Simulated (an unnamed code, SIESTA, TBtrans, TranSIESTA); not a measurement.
# Tunnelling through KF(001) between Na(100) leads: a fit and a prediction

The table gives the conductance of members of one series, with one more withheld. Fit G = G_c exp(−β n) to the rows shown, and predict the conductance at n = 6.

How it was computed: SIESTA 5.4.2 with TranSIESTA and TBtrans: numerical atomic orbitals, PseudoDojo norm-conserving files converted to PSML, energy shift 0.01 Ry unless named, half-infinite leads by self-energies, 300 K. The conductance is the thermal mean of T(E) in units of G0 = 2e²/h for one cell. Level: PBE, DZP, open boundaries; geometries as built. T(E) is on a 12x12 transverse mesh. The cell's area is 17.64 Å².

The runs side by side:

| n (layers) | G (G0) | ln G | RA (Ω µm²) |
| --- | --- | --- | --- |
| 1 | 0.1402 | −1.965 | 0.0162 |
| 2 | 0.02328 | −3.760 | 0.0978 |
| 3 | 0.003304 | −5.713 | 0.689 |
| 4 | 6.172e−4 | −7.390 | 3.69 |
| 5 | 1.365e−4 | −8.899 | 16.7 |
| 7 | 6.973e−6 | −11.873 | 327 |

**Reading.** Least squares on ln G over 6 rows: Σn = 22, Σn² = 104, Σ ln G = −39.600, Σ n ln G = −183.793. The slope is (6 × −183.793 − 22 × −39.600) / (6 × 104 − 22²) = −1.654, so β = 1.654 per layer, and ln G_c = −0.535. The span of the barrier's atoms grows by 2.60 Å per layer, so β is 0.64 per Å and the amplitude decays with κ = β/2 = 0.32 Å⁻¹. The rows lie within a factor of 1.27 of the line. At n = 6 the fit gives exp(−0.535 − 1.654 × 6) = 2.87e−5 G0. The run that was withheld gave 3.75e−5 G0, so the prediction is 24 % low, more than the scatter of the other rows. With the withheld row in place the slopes between neighbours are 1.80, 1.95, 1.68, 1.51, 1.29, 1.68 per layer; the runs don't show why they differ.

Caveats: Semilocal functionals give too small a gap, so real barriers decay faster as a rule. One termination; the basis was not enlarged beyond DZP; the film is strained to the lead's lattice; no defects, disorder or spin-orbit coupling. This form is given only to series whose shown rows lie within a factor of 1.65 of a line, with slopes between neighbours within a factor of 1.6 and one mesh throughout; the size of the miss is not tested, but a member that had flattened out under 2e-5 G0 would have been cut before. Of the 1065 sessions of this class, the number left out whole is 284, for an early edition of the runs, faulty files, no convergence, a gapped lead or one at a band edge, G over 15 % from T(E_F), a Fermi level near vacuum, forces over 9 eV/Å or a relaxation far from its end, over 0.1 electron out of balance, couplings past the next layer or a poor join to the electrodes, a rerun that disagreed, or no guest. 242 sessions, partly the same, have records that are kept apart from joined tables.

Measured cost of this study's runs, whether or not they are used above (PBE, k-mesh 6×6×2, basis DZP, transverse mesh 12×12), all on 4 MPI ranks of Arm Neoverse V2, shared host:

| program | run | formula | atoms | runs | wall time |
| --- | --- | --- | --- | --- | --- |
| SIESTA | SCF | Na | 4 | 7 | 3.3 to 3.4 s each |
| TranSIESTA | SCF | various | 15 to 27 | 7 | 41 s to 3.7 min each |
| TBtrans | transmission | various | 15 to 27 | 7 | 6.6 to 10 s each |

Each time is that of one step. Some steps read the files of earlier runs, which need not all be listed here.
